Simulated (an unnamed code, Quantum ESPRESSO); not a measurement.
# CdPb in the L10 ordering: electron–phonon coupling with Quantum ESPRESSO, part 3 of 4

Each step names its level of theory.

So far, highest frequency, solved or plainly interpolated (cm⁻¹): step 4 (second program, linear response: cold smearing of 0.2 eV) 107. The relaxed cell has a = 3.376, c = 4.544 Å (conventional setting).

The structure was built from a prototype and need not be the compound's stable phase.

**5. Coupling and resistivity: cold smearing of 0.2 eV**

The cheapest meshes give a first estimate and the cost of a run.

This step: DFT PBEsol, scalar-relativistic, plane waves, PAW (unnamed code).

Contents of input.yaml:

```yaml
crystal:
  lattice:
    - [3.3757996031, 0.0, 0.0]
    - [0.0, 3.3757996031, 0.0]
    - [0.0, 0.0, 4.5439417565]
  atoms:
    - { symbol: Cd, position: [0.0, 0.0, 0.0] }
    - { symbol: Pb, position: [0.5, 0.5, 0.5] }
kpoints:
  mp_grid: { grid: [6, 6, 4] }
hamiltonian:
  xc: pbesol
scf:
  occupations: { method: cold, width: 0.2 }
output:
  eigenvalues: true
phonons:
  method: dfpt
  qmesh: [2, 2, 2]
  temperatures: { t_max: 1000, t_step: 50 }
  qpath:
    path:
      - [[0.0, 0.0, 0.0], [0.0, 0.5, 0.0], [0.5, 0.5, 0.0], [0.0, 0.0, 0.0], [0.0, 0.0, 0.5], [0.0, 0.5, 0.5], [0.5, 0.5, 0.5], [0.0, 0.0, 0.5]]
      - [[0.0, 0.5, 0.0], [0.0, 0.5, 0.5]]
      - [[0.5, 0.5, 0.0], [0.5, 0.5, 0.5]]
    npoints: 10
  electrical_resistivity:
    mesh: [8, 8, 8]
    temperatures: [20.0, 50.0, 77.0, 100.0, 150.0, 200.0, 300.0, 400.0, 600.0, 800.0]
  electron_occupations: "off"
```

Command:

```
$ dft run input.yaml --threads 4 --pin off --max-ram 8192MiB --backend cpu --events-out ev --progress --plain --runs-dir out
```

Output:

```text
[the first part of the log is left out]
  E_vxc        = -354.207802  (∫ρ·V_xc dr)
  E_paw        = -14269.217575  (= ΣΔE_a)
  E_vpaw       = -874.833590  (= ΣTr[D̂ρ^β])
  E_aug_tail   = 0.000061  (compensation charges beyond the density's cutoff)
  E_ewald      = -4127.379674
  E_core_change = 0.404076  (= ΣΔE_core)
  E_smearing   = 0.001990  (= −TS)
  E_closure    = -0.000000  (closes the sum)
  Σ components = -19938.883140   (vs F -19938.883140, Δ=0.00e0)
--- Band table (eV; the first three rows and the last of 30) ---
  k-point 0: bands = ["-90.3308", "-51.4146", "-51.4102", "-51.4102", "-4.8609", "-4.7093", "-4.5314", "-4.5314", "-4.4628", "1.1785", "3.3227", "3.4924", "3.8019", "3.8019", "3.9124", "10.3082", "10.6453", "15.6611", "15.6611", "19.3344", "20.3769", "23.1501", "23.5116", "23.5116", "23.5176"]
  k-point 1: bands = ["-90.3308", "-51.4146", "-51.4102", "-51.4102", "-4.8595", "-4.6965", "-4.5317", "-4.5317", "-4.4622", "1.5170", "3.3193", "3.4961", "3.7752", "3.7752", "3.9103", "7.2277", "14.6238", "16.2338", "16.2338", "19.6366", "20.5720", "21.5336", "21.5336", "21.6668", "22.6333"]
  k-point 2: bands = ["-90.3308", "-51.4146", "-51.4102", "-51.4102", "-4.8580", "-4.6837", "-4.5320", "-4.5320", "-4.4616", "1.9864", "3.3158", "3.4980", "3.7489", "3.7489", "3.9082", "5.7676", "17.1692", "17.1692", "18.1272", "19.1524", "19.7784", "19.7784", "20.9391", "21.8039", "21.9896"]
  k-point 29: bands = ["-90.3303", "-51.4162", "-51.4162", "-51.4137", "-4.7301", "-4.6575", "-4.6575", "-4.4793", "-4.3187", "3.3292", "3.4367", "3.4367", "3.8537", "4.1166", "6.1220", "11.3745", "11.3745", "12.9257", "13.4129", "13.4663", "13.4663", "14.2854", "26.2059", "27.2521", "27.2521"]
--- Phonons (Γ-DFPT): 4 representative perturbations + reference (Σ response iterations 19) ---
  ASR residual: 2.015e-5 → 0.000e0 eV/Å²; symmetrization residual: 7.382e-7 eV/Å²
  ASR residual per site (eV/Å²): 4.41e-6 2.01e-5
  Γ frequencies (cm⁻¹): 0.00 0.00 0.00 60.06 60.06 95.89
--- Phonons (arbitrary-q DFPT): 6 irreducible q on the 2×2×2 mesh ---
  q = [0.0000, 0.0000, 0.0000] (star 1, of the zone-centre solve; hermiticity 5.99e-7, symmetrization 5.53e-12): -0.00 0.00 0.00 60.06 60.06 95.89
  q = [0.0000, 0.0000, -0.5000] (star 1, 4 solved perturbations in 156 linear systems a pass and spin channel, the states on 48 of 144 k-point pairs; hermiticity 4.35e-10, symmetrization 1.55e-10): -20.54 -20.54 48.81 48.81 66.94 96.34
  q = [0.0000, -0.5000, 0.0000] (star 2, 6 solved perturbations on 48 of 144 k-point pairs; hermiticity 2.00e-10, symmetrization 9.88e-11): 17.33 33.34 49.23 76.76 77.17 92.58
  q = [0.0000, -0.5000, -0.5000] (star 2, 6 solved perturbations on 48 of 144 k-point pairs; hermiticity 2.33e-7, symmetrization 9.80e-12): -28.76 -8.65 34.56 46.78 85.58 107.77
  q = [-0.5000, -0.5000, 0.0000] (star 1, 4 solved perturbations in 156 linear systems a pass and spin channel, the states on 48 of 144 k-point pairs; hermiticity 3.31e-7, symmetrization 1.61e-11): 41.67 41.67 45.90 70.37 90.39 90.39
  q = [-0.5000, -0.5000, -0.5000] (star 1, 4 solved perturbations in 156 linear systems a pass and spin channel, the states on 48 of 144 k-point pairs; hermiticity 2.05e-10, symmetrization 1.03e-10): 33.10 69.90 69.90 70.52 70.52 71.79
  sum rule: each row above includes the acoustic sum rule's correction from the zone centre's row sums; it moved no ω² by more than (0.16 cm⁻¹)²
  mesh force constants: q→R imaginary residual 3.00e-17; ASR residual 2.015e-5 → 0.000e0 eV/Å²; symmetrization residual 1.332e-15 eV/Å²
  interpolated dispersion: 93 rows × 6 modes
  density of states and harmonic sums: on the 18×18×14 q-mesh, interpolated from the force constants of a 2×2×2 supercell (no non-analytic term)
  largest difference from the sums on the solved wave vectors: F 2.58e-1 eV, S 3.30e-4 and C_V 7.20e-5 eV/K
  zero-point energy: 0.020223 eV/cell   skipped modes (ω ≤ 0): 156, of them read as no rigid motion or as one in doubt: 153 (2.914e-1 modes/cell left out, lowest -28.76 cm⁻¹)   left out of the sums: 4.87e-2 of the cell's modes: C_V's classical limit lies that fraction below 3 k_B per atom; for a crystal, a wire or a layer, F and S can be off by more, and a phonons.interpolated_qmesh denser along its periods is the remedy for the sampling
Error: electrical resistivity: the mode of lowest frequency at the wavevector [0.0000, -0.5000, -0.5000] is imaginary, -28.76 cm⁻¹ (written negative): the force constants describe an unstable lattice; relax the structure, enlarge phonons.supercell (under dfpt, kpoints.mp_grid), or, with a block electrical_resistivity or superconductivity, name a file of force constants under which the crystal is stable (phonons.electron_phonon_force_constants)
The harmonic force constants that this run solved are whole in <dir>
```

The job ended after 37 s (4 threads of Arm Neoverse V2, shared host; peak memory 0.53 GiB).

The run ended with an error.

The program's message: “electrical resistivity: the mode of lowest frequency at the wavevector [0.0000, -0.5000, -0.5000] is imaginary, -28.76 cm⁻¹ (written negative): the force constants describe an unstable lattice; relax …”

The run stops because a mode is imaginary on the scattering mesh, where no scattering rate is defined; denser k meshes, other smearings and, between solved wavevectors, finer q meshes show whether the instability is real.

**6. Second program, ground state**

ph.x needs a tightly converged ground state on the same k mesh; the cell is that of the step before.

This step: DFT PBEsol, scalar-relativistic, plane waves, GBRV ultrasoft pseudopotentials (Quantum ESPRESSO 7.5).

Contents of pw.in:

```
&control
   calculation = 'scf'
   prefix = 'x'
   outdir = './tmp'
   pseudo_dir = './pseudo'
   tprnfor = .true.
   tstress = .true.
/
&system
   ibrav = 6
   celldm(1) = 6.3793367
   celldm(3) = 1.34603421
   nat = 2
   ntyp = 2
   ecutwfc = 45.0
   ecutrho = 360.0
   occupations = 'smearing'
   smearing = 'mv'
   degauss = 0.01469973
   nbnd = 23
/
&electrons
   conv_thr = 1.0d-11
   mixing_beta = 0.5
/
ATOMIC_SPECIES
 Cd    112.4140  Cd.upf
 Pb    207.2000  Pb.upf
ATOMIC_POSITIONS crystal
 Cd     0.000000000   0.000000000   0.000000000
 Pb     0.500000000   0.500000000   0.500000000
K_POINTS automatic
 10 10 6 0 0 0
```

The mesh is denser.

Command:

```
$ OMP_NUM_THREADS=1 mpirun -n 4 pw.x -nk 4 -in pw.in > pw.x.log
```

Output:

```text
[banner, memory and clock lines left out]
Program PWSCF v.7.5

     G-vector sticks info

     bravais-lattice index     =            6
     lattice parameter (alat)  =       6.3793  a.u.
     unit-cell volume          =     349.4481 (a.u.)^3
     number of atoms/cell      =            2
     number of atomic types    =            2
     number of electrons       =        26.00
     number of Kohn-Sham states=           23
     kinetic-energy cutoff     =      45.0000  Ry
     charge density cutoff     =     360.0000  Ry
     scf convergence threshold =      1.0E-11
     mixing beta               =       0.5000
     number of iterations used =            8  plain     mixing
     Exchange-correlation= SLA  PW   PSX  PSC
                           (   1   4  10   8   0   0   0)

     celldm(1)=   6.379337  celldm(2)=   0.000000  celldm(3)=   1.346034
     celldm(4)=   0.000000  celldm(5)=   0.000000  celldm(6)=   0.000000

     crystal axes: (cart. coord. in units of alat)
               a(1) = (   1.000000   0.000000   0.000000 )
               a(2) = (   0.000000   1.000000   0.000000 )
               a(3) = (   0.000000   0.000000   1.346034 )

     reciprocal axes: (cart. coord. in units 2 pi/alat)
               b(1) = (  1.000000  0.000000  0.000000 )
               b(2) = (  0.000000  1.000000  0.000000 )
               b(3) = (  0.000000  0.000000  0.742923 )

     PseudoPot. # 1 for Cd read from file:
     ./pseudo/Cd.upf
     Pseudo is Ultrasoft + core correction, Zval = 12.0
     Using radial grid of  889 points,  6 beta functions with:
                l(1) =   0
                l(2) =   0
                l(3) =   1
                l(4) =   1
                l(5) =   2
                l(6) =   2
     Q(r) pseudized with  6 coefficients,  rinner =    1.000   1.000   1.000
                                                       1.000   1.000

     PseudoPot. # 2 for Pb read from file:
     ./pseudo/Pb.upf
     Pseudo is Ultrasoft + core correction, Zval = 14.0
     Using radial grid of  899 points,  6 beta functions with:
                l(1) =   0
                l(2) =   0
                l(3) =   1
                l(4) =   1
                l(5) =   2
                l(6) =   2
     Q(r) pseudized with  6 coefficients,  rinner =    1.000   1.000   1.000
                                                       1.000   1.000

     atomic species   valence    mass     pseudopotential
     Cd               12.00   112.41400     Cd( 1.00)
     Pb               14.00   207.20000     Pb( 1.00)

     16 Sym. Ops., with inversion, found

   Cartesian axes

     site n.     atom                  positions (alat units)
         1        Cd     tau(   1) = (   0.0000000   0.0000000   0.0000000  )
         2        Pb     tau(   2) = (   0.5000000   0.5000000   0.6730171  )

     number of k points=    84  Marzari-Vanderbilt smearing, width (Ry)=  0.0147
                       cart. coord. in units 2pi/alat
        k(    1) = (   0.0000000   0.0000000   0.0000000), wk =   0.0033333
        k(    2) = (   0.0000000   0.0000000   0.1238205), wk =   0.0066667
        k(    3) = (   0.0000000   0.0000000   0.2476411), wk =   0.0066667
        k(    4) = (   0.0000000   0.0000000  -0.3714616), wk =   0.0033333
        k(    5) = (   0.0000000   0.1000000   0.0000000), wk =   0.0133333
        k(    6) = (   0.0000000   0.1000000   0.1238205), wk =   0.0266667
        k(    7) = (   0.0000000   0.1000000   0.2476411), wk =   0.0266667
        k(    8) = (   0.0000000   0.1000000  -0.3714616), wk =   0.0133333
        k(    9) = (   0.0000000   0.2000000   0.0000000), wk =   0.0133333
        k(   10) = (   0.0000000   0.2000000   0.1238205), wk =   0.0266667
        k(   11) = (   0.0000000   0.2000000   0.2476411), wk =   0.0266667
        k(   12) = (   0.0000000   0.2000000  -0.3714616), wk =   0.0133333
        k(   13) = (   0.0000000   0.3000000   0.0000000), wk =   0.0133333
        k(   14) = (   0.0000000   0.3000000   0.1238205), wk =   0.0266667
        k(   15) = (   0.0000000   0.3000000   0.2476411), wk =   0.0266667
        k(   16) = (   0.0000000   0.3000000  -0.3714616), wk =   0.0133333
[...]
k(   77) = (   0.4000000  -0.5000000   0.0000000), wk =   0.0133333
        k(   78) = (   0.4000000  -0.5000000   0.1238205), wk =   0.0266667
        k(   79) = (   0.4000000  -0.5000000   0.2476411), wk =   0.0266667
        k(   80) = (   0.4000000  -0.5000000  -0.3714616), wk =   0.0133333
        k(   81) = (  -0.5000000  -0.5000000   0.0000000), wk =   0.0033333
        k(   82) = (  -0.5000000  -0.5000000   0.1238205), wk =   0.0066667
        k(   83) = (  -0.5000000  -0.5000000   0.2476411), wk =   0.0066667
        k(   84) = (  -0.5000000  -0.5000000  -0.3714616), wk =   0.0033333

     Dense  grid:    40347 G-vectors     FFT dimensions: (  40,  40,  54)

     Smooth grid:    14317 G-vectors     FFT dimensions: (  27,  27,  40)

     Initial potential from superposition of free atoms

     starting charge      25.4979, renormalised to      26.0000

     negative rho (up, down):  3.888E-02 0.000E+00
     Starting wfcs are   18 randomized atomic wfcs +    5 random wfcs

     Self-consistent Calculation

     iteration #  1     ecut=    45.00 Ry     beta= 0.50
     Davidson diagonalization with overlap
     ethr =  1.00E-02,  avg # of iterations =  5.3

     Threshold (ethr) on eigenvalues was too large:
     Diagonalizing with lowered threshold

     Davidson diagonalization with overlap
     ethr =  3.72E-04,  avg # of iterations =  1.8

     negative rho (up, down):  3.796E-02 0.000E+00

     total energy              =    -278.34250474 Ry
     estimated scf accuracy    <       0.09741650 Ry

     iteration #  2     ecut=    45.00 Ry     beta= 0.50
     Davidson diagonalization with overlap
     ethr =  3.75E-04,  avg # of iterations =  2.4

     negative rho (up, down):  3.846E-02 0.000E+00

     total energy              =    -278.36455507 Ry
     estimated scf accuracy    <       0.00252935 Ry

     iteration #  3     ecut=    45.00 Ry     beta= 0.50
     Davidson diagonalization with overlap
     c_bands:  1 eigenvalues not converged
     c_bands:  1 eigenvalues not converged
     c_bands:  1 eigenvalues not converged
     c_bands:  2 eigenvalues not converged
     ethr =  9.73E-06,  avg # of iterations = 14.5

     negative rho (up, down):  3.880E-02 0.000E+00

     total energy              =    -278.36507280 Ry
     estimated scf accuracy    <       0.00041633 Ry

[...]
2.6981   2.7303   2.8457   4.8481  14.2044  16.2336  16.4524  18.0625
    18.8782  19.0544  19.0972  20.6602  21.1247  21.4176  22.5137

          k = 0.0000 0.2000 0.0000 (  1790 PWs)   bands (ev):

[...]
19.0761  19.1663  19.2717  22.7719  23.0366  23.1226  24.8105

          k = 0.0000 0.2000 0.1238 (  1776 PWs)   bands (ev):

[...]
19.0348  19.2434  21.2828  21.7309  22.5445  23.1765  25.2492

          k = 0.0000 0.2000 0.2476 (  1776 PWs)   bands (ev):

[...]
19.0620  19.5577  20.1351  20.9133  23.2228  23.6854  25.1580

          k = 0.0000 0.2000-0.3715 (  1778 PWs)   bands (ev):

[...]
19.1171  19.3078  19.3411  21.1325  21.3254  23.7783  25.0538

          k = 0.0000 0.3000 0.0000 (  1784 PWs)   bands (ev):

[...]
17.3520  19.0604  19.5097  22.2194  23.2660  23.9528  25.4379

          k = 0.0000 0.3000 0.1238 (  1787 PWs)   bands (ev):

[...]
19.0605  19.5465  19.6967  21.6913  22.6563  24.1346  24.9518

          k = 0.0000 0.3000 0.2476 (  1775 PWs)   bands (ev):

[...]
19.0692  19.9362  20.5686  20.9891  22.6684  24.4255  25.0797

          k = 0.0000 0.3000-0.3715 (  1778 PWs)   bands (ev):

[...]
19.3282  19.6904  19.9481  21.5780  21.6232  24.6288  25.4819

          k = 0.0000 0.4000 0.0000 (  1776 PWs)   bands (ev):

[...]
k = 0.0000 0.4000 0.1238 (  1785 PWs)   bands (ev):

[...]
k = 0.0000 0.4000 0.2476 (  1779 PWs)   bands (ev):

[...]
k = 0.0000 0.4000-0.3715 (  1774 PWs)   bands (ev):

[...]
k = 0.0000-0.5000 0.0000 (  1778 PWs)   bands (ev):

[...]
k = 0.0000-0.5000 0.1238 (  1782 PWs)   bands (ev):

[...]
k = 0.0000-0.5000 0.2476 (  1784 PWs)   bands (ev):

[...]
k = 0.0000-0.5000-0.3715 (  1776 PWs)   bands (ev):

[...]
k = 0.1000 0.1000 0.0000 (  1793 PWs)   bands (ev):

[...]
k = 0.1000 0.1000-0.3715 (  1778 PWs)   bands (ev):

[...]
k = 0.1000 0.2000-0.3715 (  1784 PWs)   bands (ev):

[...]
k = 0.1000 0.3000-0.3715 (  1790 PWs)   bands (ev):

[...]
k = 0.1000 0.4000-0.3715 (  1776 PWs)   bands (ev):

[...]
k = 0.1000-0.5000 0.0000 (  1786 PWs)   bands (ev):

[...]
k = 0.1000-0.5000 0.1238 (  1774 PWs)   bands (ev):

[...]
k = 0.1000-0.5000 0.2476 (  1780 PWs)   bands (ev):

[...]
k = 0.1000-0.5000-0.3715 (  1768 PWs)   bands (ev):

[...]
k = 0.2000 0.2000-0.3715 (  1782 PWs)   bands (ev):

[...]
k = 0.2000 0.3000-0.3715 (  1780 PWs)   bands (ev):

[...]
k = 0.2000 0.4000-0.3715 (  1782 PWs)   bands (ev):

[...]
k = 0.2000-0.5000 0.0000 (  1762 PWs)   bands (ev):

[...]
k = 0.2000-0.5000 0.1238 (  1784 PWs)   bands (ev):

[...]
k = 0.2000-0.5000 0.2476 (  1788 PWs)   bands (ev):

[...]
k = 0.2000-0.5000-0.3715 (  1780 PWs)   bands (ev):

[...]
k = 0.3000 0.3000 0.1238 (  1774 PWs)   bands (ev):

[...]
k = 0.3000 0.3000 0.2476 (  1786 PWs)   bands (ev):

[...]
k = 0.3000 0.3000-0.3715 (  1778 PWs)   bands (ev):

[...]
k = 0.3000 0.4000 0.0000 (  1773 PWs)   bands (ev):

[...]
k = 0.3000 0.4000 0.1238 (  1781 PWs)   bands (ev):

[...]
k = 0.3000 0.4000 0.2476 (  1787 PWs)   bands (ev):

[...]
k = 0.3000 0.4000-0.3715 (  1788 PWs)   bands (ev):

[...]
k = 0.3000-0.5000 0.0000 (  1772 PWs)   bands (ev):

[...]
k = 0.3000-0.5000 0.1238 (  1782 PWs)   bands (ev):

[...]
k = 0.3000-0.5000 0.2476 (  1798 PWs)   bands (ev):

[...]
k = 0.3000-0.5000-0.3715 (  1796 PWs)   bands (ev):

[...]
k = 0.4000 0.4000 0.0000 (  1782 PWs)   bands (ev):

[...]
k = 0.4000 0.4000 0.1238 (  1788 PWs)   bands (ev):

[...]
k = 0.4000 0.4000 0.2476 (  1788 PWs)   bands (ev):

[...]
k = 0.4000 0.4000-0.3715 (  1794 PWs)   bands (ev):

[...]
k = 0.4000-0.5000 0.0000 (  1788 PWs)   bands (ev):

[...]
15.8285  16.3104  19.0474  19.5453  20.4953  20.6109  20.6431

          k = 0.4000-0.5000 0.1238 (  1796 PWs)   bands (ev):

[...]
15.5686  16.4418  19.0599  19.8178  20.6059  22.1335  22.7952

          k = 0.4000-0.5000 0.2476 (  1798 PWs)   bands (ev):

[...]
14.5653  15.1128  19.0713  22.0662  22.9058  24.7398  25.5867

          k = 0.4000-0.5000-0.3715 (  1796 PWs)   bands (ev):

[...]
13.9428  14.0090  19.0726  24.3365  25.1386  26.1217  26.7963

          k =-0.5000-0.5000 0.0000 (  1804 PWs)   bands (ev):

    -5.8040  -5.7053  -5.7053  -5.5527  -5.3840   2.0849   2.5507   2.5507
     2.7312   3.0702   5.2614   8.5915   8.5915  10.8969  14.2671  15.9890
    15.9890  16.6448  18.8125  19.1350  20.1044  20.1123  20.1123

          k =-0.5000-0.5000 0.1238 (  1804 PWs)   bands (ev):

    -5.8018  -5.7055  -5.7055  -5.5452  -5.3839   2.1311   2.5056   2.5056
     2.7463   3.0703   5.2115   8.8888   8.8888  11.0377  13.6206  14.9880
    14.9880  15.5335  19.0618  20.1522  21.3575  21.3575  21.6637

          k =-0.5000-0.5000 0.2476 (  1784 PWs)   bands (ev):

    -5.7974  -5.7060  -5.7060  -5.5299  -5.3839   2.2306   2.4201   2.4201
     2.7768   3.0705   5.1024   9.6669   9.6669  11.4500  12.7462  13.3593
    13.3593  14.0018  19.0719  22.8215  23.7816  23.7816  24.5178

          k =-0.5000-0.5000-0.3715 (  1816 PWs)   bands (ev):

    -5.7952  -5.7063  -5.7063  -5.5224  -5.3839   2.2845   2.3794   2.3794
     2.7923   3.0706   5.0426  10.3128  10.3128  11.8501  12.4050  12.4050
    12.4093  13.1911  19.0720  25.1905  26.3429  26.3429  26.9120

     the Fermi energy is    11.3021 ev

!    total energy              =    -278.36512737 Ry
     estimated scf accuracy    <          7.5E-12 Ry
     smearing contrib. (-TS)   =       0.00037926 Ry
     internal energy E=F+TS    =    -278.36550662 Ry

     The total energy is F=E-TS. E is the sum of the following terms:
     one-electron contribution =     -48.19435514 Ry
     hartree contribution      =      47.07200033 Ry
     xc contribution           =    -102.09589179 Ry
     ewald contribution        =    -175.14726003 Ry

     convergence has been achieved in   9 iterations

     negative rho (up, down):  3.918E-02 0.000E+00

     Forces acting on atoms (cartesian axes, Ry/au):

     atom    1 type  1   force =     0.00000000    0.00000000    0.00000000
     atom    2 type  2   force =     0.00000000    0.00000000    0.00000000

     Total force =     0.000000     Total SCF correction =     0.000000

     Computing stress (Cartesian axis) and pressure

     negative rho (up, down):  3.918E-02 0.000E+00
          total   stress  (Ry/bohr**3)                   (kbar)     P=       -0.66
  -0.00000485   0.00000000   0.00000000           -0.71        0.00        0.00
   0.00000000  -0.00000485   0.00000000            0.00       -0.71        0.00
   0.00000000   0.00000000  -0.00000381            0.00        0.00       -0.56

     XML data file, charge density, pseudopotentials, collected wavefunctions
```

Numbers from this step:

```
pressure : -0.066 GPa
```

With these potentials, mesh and smearing the cell is at -0.066 GPa.

(Part 3 of 4 ends here.)

[Logs are printed without paths, hosts, clocks, repeated set-up lines and the standing remarks that a program may print on its own settings, such as how far it seeks lower states.]

[Hosts, paths, dates, database ids (printed as entryN), source tags and the programs' standing remarks are cut or masked in the printed files.]
